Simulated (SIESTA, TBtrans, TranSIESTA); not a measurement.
**Green-function transport: 7 atomic layers of ZnSe(001), Se-terminated, between Ag(100) leads (relaxed at zero bias, lead layers held)**

Aim: how much does the transmission of 7 atomic layers of ZnSe(001), Se-terminated, between Ag(100) leads (relaxed at zero bias, lead layers held) hang on the level of theory, and what does each level cost? The current runs along the third cell vector; the first and last atoms are layers of the leads.

Main program and level: SIESTA 5.4.2, TranSIESTA 5.4.2 and TBtrans 5.4.2; PBE, numerical atomic orbitals (DZP), PseudoDojo norm-conserving files converted to PSML; other levels are named step by step, in the first sound run; inputs show where later runs differ.

## (1) Starting point

The cell holds 33 atoms: 26 Ag, 4 Se and 3 Zn. Cell: a = 4.150 Å, b = 4.150 Å, c = 36.884 Å, α = 90.0°, β = 90.0°, γ = 90.0°. Regions: left electrode layer, 8 atoms (8 Ag); scattering region, 17 atoms (10 Ag, 4 Se and 3 Zn); right electrode layer, 8 atoms (8 Ag). The structure's axis is c.

## (2) Relaxation with the leads held

The cell was put together by a script, and a conductance hangs on how the channel binds, so the channel relaxes first, in a cell of fixed length. The input lists the atoms that are held; the electrode layers are among them, since they must match the electrode run.

Contents of RELAX.fdf:

```
SystemLabel RELAX
NumberOfAtoms 33
NumberOfSpecies 3
%block ChemicalSpeciesLabel
  1 47 Ag
  2 34 Se
  3 30 Zn
%endblock ChemicalSpeciesLabel
LatticeConstant 1.0 Ang
%block LatticeVectors
  4.150000 0.000000 0.000000
  0.000000 4.150000 0.000000
  0.000000 0.000000 36.883981
%endblock LatticeVectors
AtomicCoordinatesFormat Ang
%block AtomicCoordinatesAndAtomicSpecies
  0.000000 0.000000 1.037500 1
  2.075000 2.075000 1.037500 1
  2.075000 0.000000 3.112500 1
  0.000000 2.075000 3.112500 1
  0.000000 0.000000 5.187500 1
  2.075000 2.075000 5.187500 1
  2.075000 0.000000 7.262500 1
  0.000000 2.075000 7.262500 1
  0.000000 0.000000 9.337500 1
  2.075000 2.075000 9.337500 1
  2.075000 0.000000 11.412500 1
  0.000000 2.075000 11.412500 1
  0.000000 0.000000 13.186556 2
  2.075000 0.000000 14.592534 3
  2.075000 2.075000 15.998512 2
  0.000000 2.075000 17.404490 3
  0.000000 0.000000 18.810468 2
  2.075000 0.000000 20.216447 3
  2.075000 2.075000 21.622425 2
  2.075000 0.000000 23.396481 1
  0.000000 2.075000 23.396481 1
  0.000000 0.000000 25.471481 1
  2.075000 2.075000 25.471481 1
  2.075000 0.000000 27.546481 1
  0.000000 2.075000 27.546481 1
  0.000000 0.000000 29.621481 1
  2.075000 2.075000 29.621481 1
  2.075000 0.000000 31.696481 1
  0.000000 2.075000 31.696481 1
  0.000000 0.000000 33.771481 1
  2.075000 2.075000 33.771481 1
  2.075000 0.000000 35.846481 1
  0.000000 2.075000 35.846481 1
%endblock AtomicCoordinatesAndAtomicSpecies
XC.Functional GGA
XC.Authors PBE
PAO.BasisSize DZP
PAO.EnergyShift 0.01 Ry
PAO.SplitNorm 0.15
Mesh.Cutoff 250 Ry
ElectronicTemperature 800 K
Spin non-polarized
MaxSCFIterations 70
SCF.MustConverge true
SCF.DM.Tolerance 0.001
SCF.H.Tolerance 0.01 eV
SCF.Mixer.Method Pulay
SCF.Mixer.Weight 0.05
SCF.Mixer.History 10
WriteMullikenPop 1
%block kgrid.MonkhorstPack
  4 0 0 0.0
  0 4 0 0.0
  0 0 1 0.0
%endblock kgrid.MonkhorstPack
Diag.ParallelOverK true
MD.TypeOfRun Broyden
MD.Steps 16
MD.MaxForceTol 0.08 eV/Ang
MD.MaxDispl 0.15 Ang
Geometry.Must.Converge false
WriteForces true
WriteMDXmol true
%block Geometry.Constraints
  atom [1 -- 8]
  atom [26 -- 33]
%endblock Geometry.Constraints
```

On the command line:

```bash
$ OMP_NUM_THREADS=1 mpirun -n 4 siesta RELAX.fdf > relax.out
```

The log of the run:

```text
[set-up: chosen lines alone; mixer, timer, moment and ruler lines and repeats of a warning are left out throughout]
                           *  WELCOME TO SIESTA  *
reinit: Reading from file RELAX.fdf
reinit: System Label: RELAX
Semicore shell(s) with  8 electrons included in the valence for Ag
Semicore shell(s) with 10 electrons included in the valence for Se
Semicore shell(s) with  8 electrons included in the valence for Zn
%block PAO.Basis                 # Define Basis set
# WARNING: This information might be incomplete!
Ag                    5                    # Species label, number of l-shells
 n=4   0   1                         # n, l, Nzeta
   2.481
   1.000
 n=5   0   2                         # n, l, Nzeta
   6.899      5.057
   1.000      1.000
 n=4   1   1                         # n, l, Nzeta
   2.799
   1.000
 n=5   1   1                         # n, l, Nzeta
   6.899
   1.000
 n=4   2   2                         # n, l, Nzeta
   4.369      2.859
   1.000      1.000
Se                    4                    # Species label, number of l-shells
 n=4   0   2                         # n, l, Nzeta
   4.566      3.195
   1.000      1.000
 n=4   1   2                         # n, l, Nzeta
   5.831      4.139
   1.000      1.000
 n=3   2   1                         # n, l, Nzeta
   2.360
   1.000
 n=4   2   1                         # n, l, Nzeta
   5.831
   1.000
Zn                    5                    # Species label, number of l-shells
 n=3   0   1                         # n, l, Nzeta
   2.063
   1.000
 n=4   0   2                         # n, l, Nzeta
   5.524      3.917
   1.000      1.000
 n=3   1   1                         # n, l, Nzeta
   2.281
   1.000
 n=4   1   1                         # n, l, Nzeta
   5.524
   1.000
 n=3   2   2                         # n, l, Nzeta
   3.525      2.132
   1.000      1.000
%endblock PAO.Basis
siesta: System type = bulk
initatomlists: Number of atoms, orbitals, and projectors:     33   623   594
redata: Spin configuration                          = none
redata: Mesh Cutoff                                 =   250.0000 Ry
redata: Max. number of SCF Iter                     =       70
Total number of electrons:   618.000000
siesta: k-grid: Number of k-points = 11
  [ 1 -- 8 ]
  [ 26 -- 33 ]
                        Begin Broyden opt. move =      0
Attempting to read DM from file... Failed...
InitMesh: MESH = 40 x 40 x 360 = 576000
InitMesh: Mesh cutoff (required, used) =   250.000   256.759 Ry
[...]
iscf     Eharris(eV)        E_KS(eV)     FreeEng(eV)     dDmax    Ef(eV) dHmax(eV)
   scf:    1  -139317.125966  -139707.415407  -139707.646478  1.518644 -0.251563 54.034102
   scf:    2  -139744.265736  -139753.829048  -139753.998517  0.209338 -0.507802 44.583395
   scf:    3  -139807.067183  -139788.093942  -139788.244950  0.175739 -0.662517 17.706305
   scf:    4  -139853.703179  -139822.540542  -139822.667462  0.156438 -0.992736 16.148438
   scf:    5  -139915.306589  -139881.876170  -139882.013534  0.457066 -1.882518 21.686544
   scf:    6  -139895.444577  -139891.181787  -139891.318200  0.221317 -2.175695 17.291347
   scf:    7  -139897.832561  -139895.090582  -139895.208262  0.027518 -2.150324  9.789062
   scf:    8  -139893.237872  -139896.117878  -139896.224989  0.093470 -2.070296  4.894995
   scf:    9  -139896.255667  -139896.724104  -139896.836305  0.038170 -2.112643  2.020070
   scf:   10  -139896.297642  -139896.551209  -139896.665131  0.012326 -2.151631  3.374160
   scf:   11  -139895.863464  -139896.617129  -139896.726388  0.036389 -2.134299  2.859597
   scf:   12  -139895.871930  -139896.616402  -139896.730174  0.026191 -2.196767  2.816121
[... 66 or more further cycles, with the geometry moves between them ...]
   scf:    6  -139896.932275  -139896.932379  -139897.042303  0.000858 -2.247283  0.081179
   scf:    7  -139896.932619  -139896.932553  -139897.042456  0.000558 -2.246844  0.011294
   scf:    8  -139896.932581  -139896.932570  -139897.042460  0.000093 -2.246798  0.007166
SCF Convergence by DM+H criterion
max |DM_out - DM_in|         :     0.0000930010
max |H_out - H_in|      (eV) :     0.0071656731
SCF cycle converged after 8 iterations
[...]
siesta: E_KS(eV) =          -139896.9326
[...]
Max    0.138013    constrained
[...]
Begin Broyden opt. move =      6
[...]
InitMesh: MESH = 40 x 40 x 360 = 576000
InitMesh: Mesh cutoff (required, used) =   250.000   256.759 Ry
[...]
iscf     Eharris(eV)        E_KS(eV)     FreeEng(eV)     dDmax    Ef(eV) dHmax(eV)
   scf:    1  -139896.047605  -139896.673101  -139896.781460  0.009897 -2.250247  3.345967
   scf:    2  -134041.526687  -137951.673942  -137951.857579  0.762909 -2.108218281.686612
   scf:    3  -139904.723688  -139896.900207  -139897.009469  0.762946 -2.248523  1.351855
   scf:    4  -139896.925942  -139896.919873  -139897.029248  0.001521 -2.248545  0.774263
   scf:    5  -139896.939751  -139896.932407  -139897.041983  0.001208 -2.249055  0.484600
   scf:    6  -139896.937499  -139896.936909  -139897.046674  0.001768 -2.250342  0.073786
   scf:    7  -139896.936817  -139896.937002  -139897.046830  0.000740 -2.250594  0.078991
   scf:    8  -139896.937181  -139896.937104  -139897.046923  0.000305 -2.250405  0.047632
   scf:    9  -139896.937229  -139896.937188  -139897.046978  0.000351 -2.250062  0.004432
SCF Convergence by DM+H criterion
max |DM_out - DM_in|         :     0.0003506205
max |H_out - H_in|      (eV) :     0.0044320838
SCF cycle converged after 9 iterations
[...]
siesta: E_KS(eV) =          -139896.9372
[...]
Max    0.075886    constrained
[...]
outcoor: Relaxed atomic coordinates (Ang):
[...]
siesta: Final energy (eV):
siesta:  Band Struct. =  -20515.910397
siesta:       Kinetic =   53615.553682
siesta:       Hartree =   66024.541817
siesta:         Edftu =       0.000000
siesta:       Eso     =       0.000000
siesta:    Ext. field =       0.000000
siesta:         Exch. =  -19726.997287
siesta:         Corr. =   -1127.501937
siesta:     Bulk bias =       0.000000
siesta:   Exch.-corr. =  -20854.499223
siesta:  Ion-electron = -188546.159688
siesta:       Ion-ion =  -50136.373776
siesta:       Ekinion =       0.000000
siesta: D3 dispersion =       0.000000
siesta:         Total = -139896.937188
siesta:         Fermi =      -2.250062
[...]
WARNING: BASIS_ENTHALPY and BASIS_HARRIS_ENTHALPY files are deprecated. They will be removed in future releases.
[...]
Job completed
Job completed
```

Wall time 6.1 min (4 MPI ranks of Arm Neoverse V1, shared host); peak memory 1.2 GiB.

The steps of the relaxation:

| step | energy less that of the first step (eV) |
| --- | --- |
| 1 | 0.0000 |
| 2 | -0.0257 |
| 3 | -0.0895 |
| 4 | -0.0545 |
| 5 | -0.1064 |
| 6 | -0.1093 |

The atoms that moved most (Å):

| atom | dx | dy | dz | length |
| --- | --- | --- | --- | --- |
| Ag11 | 0.000 | 0.000 | -0.115 | 0.115 |
| Ag20 | 0.000 | 0.000 | 0.114 | 0.114 |
| Zn18 | 0.000 | 0.000 | -0.061 | 0.061 |
| Zn14 | 0.000 | 0.000 | 0.054 | 0.054 |
| Se19 | 0.000 | 0.000 | -0.046 | 0.046 |
| Se13 | 0.000 | 0.000 | 0.042 | 0.042 |
| Se17 | 0.000 | 0.000 | -0.028 | 0.028 |
| Se15 | 0.000 | 0.000 | 0.026 | 0.026 |

The relaxed structure:

```xyz
33
Lattice="4.1500 0.0000 0.0000 0.0000 4.1500 0.0000 0.0000 0.0000 36.8840" Properties=species:S:1:pos:R:3 pbc="T T T"
Ag    0.0000    0.0000    1.0375
Ag    2.0750    2.0750    1.0375
Ag    2.0750    0.0000    3.1125
Ag    0.0000    2.0750    3.1125
Ag    0.0000    0.0000    5.1875
Ag    2.0750    2.0750    5.1875
Ag    2.0750    0.0000    7.2625
Ag    0.0000    2.0750    7.2625
Ag    0.0000    0.0000    9.3341
Ag    2.0750    2.0750    9.3234
Ag    2.0750    0.0000   11.2977
Ag    0.0000    2.0750   11.4286
Se    0.0000    0.0000   13.2282
Zn    2.0750    0.0000   14.6463
Se    2.0750    2.0750   16.0241
Zn    0.0000    2.0750   17.4031
Se    0.0000    0.0000   18.7823
Zn    2.0750    0.0000   20.1551
Se    2.0750    2.0750   21.5763
Ag    2.0750    0.0000   23.5102
Ag    0.0000    2.0750   23.3837
Ag    0.0000    0.0000   25.4898
Ag    2.0750    2.0750   25.4803
Ag    2.0750    0.0000   27.5612
Ag    0.0000    2.0750   27.5592
Ag    0.0000    0.0000   29.6215
Ag    2.0750    2.0750   29.6215
Ag    2.0750    0.0000   31.6965
Ag    0.0000    2.0750   31.6965
Ag    0.0000    0.0000   33.7715
Ag    2.0750    2.0750   33.7715
Ag    2.0750    0.0000   35.8465
Ag    0.0000    2.0750   35.8465
```

Numbers from this step:

```
free energy                            : -139897.0470 eV
Fermi energy                           : -2.250 eV
orbitals                               : 623
largest force component on a free atom : 0.07589 eV/Å
geometry steps                         : 7
```

The path lists 6 of the run's 7 geometries; the energy of the last one is missing from the table. From the first geometry to the last the energy changes by -0.114 eV.

## (3) One principal layer of the lead

This step: PBE, numerical atomic orbitals (DZP), PseudoDojo norm-conserving files converted to PSML; periodic bulk run (SIESTA 5.4.2).

System of this step: principal layer of the lead. Symmetry: Fm-3m, No. 225, cubic system. Conventional cell: a = 4.150 Å, b = 4.150 Å, c = 4.150 Å, α = 90.00°, β = 90.00°, γ = 90.00°. Nearest to Ag lie 12 Ag at 2.93 Å.

The half-infinite leads enter through self-energies, which come from the Hamiltonian of one bulk principal layer. This run also gives the lead's Fermi level, to which the junction is matched.

Contents of ELEC.fdf:

```
SystemLabel ELEC
NumberOfAtoms 8
NumberOfSpecies 3
%block ChemicalSpeciesLabel
  1 47 Ag
  2 34 Se
  3 30 Zn
%endblock ChemicalSpeciesLabel
LatticeConstant 1.0 Ang
%block LatticeVectors
  4.150000 0.000000 0.000000
  0.000000 4.150000 0.000000
  0.000000 0.000000 8.300000
%endblock LatticeVectors
AtomicCoordinatesFormat Ang
%block AtomicCoordinatesAndAtomicSpecies
  0.000000 0.000000 1.037500 1
  2.075000 2.075000 1.037500 1
  2.075000 0.000000 3.112500 1
  0.000000 2.075000 3.112500 1
  0.000000 0.000000 5.187500 1
  2.075000 2.075000 5.187500 1
  2.075000 0.000000 7.262500 1
  0.000000 2.075000 7.262500 1
%endblock AtomicCoordinatesAndAtomicSpecies
XC.Functional GGA
XC.Authors PBE
PAO.BasisSize DZP
PAO.EnergyShift 0.01 Ry
PAO.SplitNorm 0.15
Mesh.Cutoff 300 Ry
ElectronicTemperature 300 K
Spin non-polarized
MaxSCFIterations 200
SCF.MustConverge true
SCF.DM.Tolerance 0.0001
SCF.H.Tolerance 0.001 eV
SCF.Mixer.Method Pulay
SCF.Mixer.Weight 0.05
SCF.Mixer.History 10
WriteMullikenPop 1
%block kgrid.MonkhorstPack
  6 0 0 0.0
  0 6 0 0.0
  0 0 12 0.0
%endblock kgrid.MonkhorstPack
Diag.ParallelOverK true
TS.HS.Save true
TS.DE.Save true
```

On the command line:

```bash
$ OMP_NUM_THREADS=1 mpirun -n 4 siesta ELEC.fdf > dzp.lead.out
```

The log of the run:

```text
[set-up: chosen lines alone; mixer, timer, moment and ruler lines and repeats of a warning are left out throughout]
                           *  WELCOME TO SIESTA  *
reinit: Reading from file ELEC.fdf
reinit: System Label: ELEC
Semicore shell(s) with  8 electrons included in the valence for Ag
Semicore shell(s) with 10 electrons included in the valence for Se
Semicore shell(s) with  8 electrons included in the valence for Zn
%block PAO.Basis                 # Define Basis set
# WARNING: This information might be incomplete!
Ag                    5                    # Species label, number of l-shells
 n=4   0   1                         # n, l, Nzeta
   2.481
   1.000
 n=5   0   2                         # n, l, Nzeta
   6.899      5.057
   1.000      1.000
 n=4   1   1                         # n, l, Nzeta
   2.799
   1.000
 n=5   1   1                         # n, l, Nzeta
   6.899
   1.000
 n=4   2   2                         # n, l, Nzeta
   4.369      2.859
   1.000      1.000
Se                    4                    # Species label, number of l-shells
 n=4   0   2                         # n, l, Nzeta
   4.566      3.195
   1.000      1.000
 n=4   1   2                         # n, l, Nzeta
   5.831      4.139
   1.000      1.000
 n=3   2   1                         # n, l, Nzeta
   2.360
   1.000
 n=4   2   1                         # n, l, Nzeta
   5.831
   1.000
Zn                    5                    # Species label, number of l-shells
 n=3   0   1                         # n, l, Nzeta
   2.063
   1.000
 n=4   0   2                         # n, l, Nzeta
   5.524      3.917
   1.000      1.000
 n=3   1   1                         # n, l, Nzeta
   2.281
   1.000
 n=4   1   1                         # n, l, Nzeta
   5.524
   1.000
 n=3   2   2                         # n, l, Nzeta
   3.525      2.132
   1.000      1.000
%endblock PAO.Basis
siesta: System type = bulk
initatomlists: Number of atoms, orbitals, and projectors:      8   152   144
redata: Spin configuration                          = none
redata: Mesh Cutoff                                 =   300.0000 Ry
redata: Max. number of SCF Iter                     =      200
Total number of electrons:   152.000000
siesta: k-grid: Number of k-points = 240
Attempting to read DM from file... Failed...
InitMesh: MESH = 48 x 48 x 90 = 207360
InitMesh: Mesh cutoff (required, used) =   300.000   324.961 Ry
[...]
iscf     Eharris(eV)        E_KS(eV)     FreeEng(eV)     dDmax    Ef(eV) dHmax(eV)
   scf:    1   -33626.765966   -33702.367965   -33702.377704  1.337438 -0.231572 13.179161
   scf:    2   -33720.193649   -33711.501987   -33711.512047  0.179377 -0.526206 11.363731
   scf:    3   -33748.043763   -33737.054961   -33737.061455  0.850529 -1.933627  0.555335
   scf:    4   -33736.408120   -33736.864621   -33736.870431  0.087527 -2.103785  1.002022
   scf:    5   -33737.217442   -33737.090571   -33737.097038  0.108393 -2.141066  0.178286
   scf:    6   -33737.091818   -33737.094392   -33737.100808  0.011917 -2.100508  0.074583
   scf:    7   -33737.095800   -33737.095522   -33737.101974  0.007305 -2.106330  0.007785
mix: Pulay -- inversion failed, > SVD [rank/size] 3 / 6
   scf:    8   -33737.095524   -33737.095523   -33737.101975  0.000057 -2.106058  0.007202
   scf:    9   -33737.095532   -33737.095528   -33737.101979  0.000145 -2.106015  0.005878
   scf:   10   -33737.095534   -33737.095531   -33737.101982  0.000119 -2.105980  0.004802
   scf:   11   -33737.095535   -33737.095533   -33737.101983  0.000097 -2.105953  0.003923
   scf:   12   -33737.095536   -33737.095535   -33737.101985  0.000100 -2.105977  0.003268
   scf:   13   -33737.095541   -33737.095539   -33737.101987  0.000335 -2.105829  0.000022
   scf:   14   -33737.095539   -33737.095539   -33737.101987  0.000000 -2.105829  0.000021
SCF Convergence by DM+H criterion
max |DM_out - DM_in|         :     0.0000002941
max |H_out - H_in|      (eV) :     0.0000211428
SCF cycle converged after 14 iterations
[...]
siesta: E_KS(eV) =           -33737.0955
[...]
Max    0.000479    constrained
[...]
siesta: Final energy (eV):
siesta:  Band Struct. =   -4818.943454
siesta:       Kinetic =   11528.622797
siesta:       Hartree =    7948.866836
siesta:         Edftu =       0.000000
siesta:       Eso     =       0.000000
siesta:    Ext. field =       0.000000
siesta:         Exch. =   -4763.548441
siesta:         Corr. =    -275.729129
siesta:     Bulk bias =       0.000000
siesta:   Exch.-corr. =   -5039.277570
siesta:  Ion-electron =  -28027.602796
siesta:       Ion-ion =  -20147.704805
siesta:       Ekinion =       0.000000
siesta: D3 dispersion =       0.000000
siesta:         Total =  -33737.095539
siesta:         Fermi =      -2.105829
[...]
WARNING: BASIS_ENTHALPY and BASIS_HARRIS_ENTHALPY files are deprecated. They will be removed in future releases.
[...]
Mulliken Atomic Populations:
Atom #   charge [q] valence [e]  Species
     1    -0.000000   19.000000  Ag
     2     0.000000   19.000000  Ag
     3    -0.000000   19.000000  Ag
     4     0.000000   19.000000  Ag
     5    -0.000000   19.000000  Ag
     6     0.000000   19.000000  Ag
     7    -0.000000   19.000000  Ag
     8     0.000000   19.000000  Ag
--------------------
 Total     0.000000
[...]
Job completed
Job completed
```

Wall time 27 s (4 MPI ranks); peak memory 0.83 GiB.

Numbers from this step:

| Item | Value |
| --- | --- |
| free energy | -33737.1020 eV |
| Fermi energy | -2.106 eV |
| orbitals | 152 |
| largest coupling past the next principal layer | 0 eV |

SIESTA lists orbital radii in bohr. The longest on the lead's atoms, 6.90 bohr, is 3.65 Å, so two such orbitals overlap up to 7.30 Å; the nearest atoms of layers two apart are 10.58 Å apart. The projectors of the pseudopotentials let the Hamiltonian reach a little farther than the overlap.

A principal layer may touch only the next one. The stored Hamiltonian has no element past the next layer.

(Part 1 of 4 ends here.)

[Logs are printed without paths, hosts, clocks, repeated set-up lines and the standing remarks that a program may print on its own settings, such as how far it seeks lower states.]

[Hosts, paths, dates, database ids (printed as entryN), source tags and the programs' standing remarks are cut or masked in the printed files.]

[The hand estimate by Mott's formula is printed only where it lies within 25 % of the full integral.]
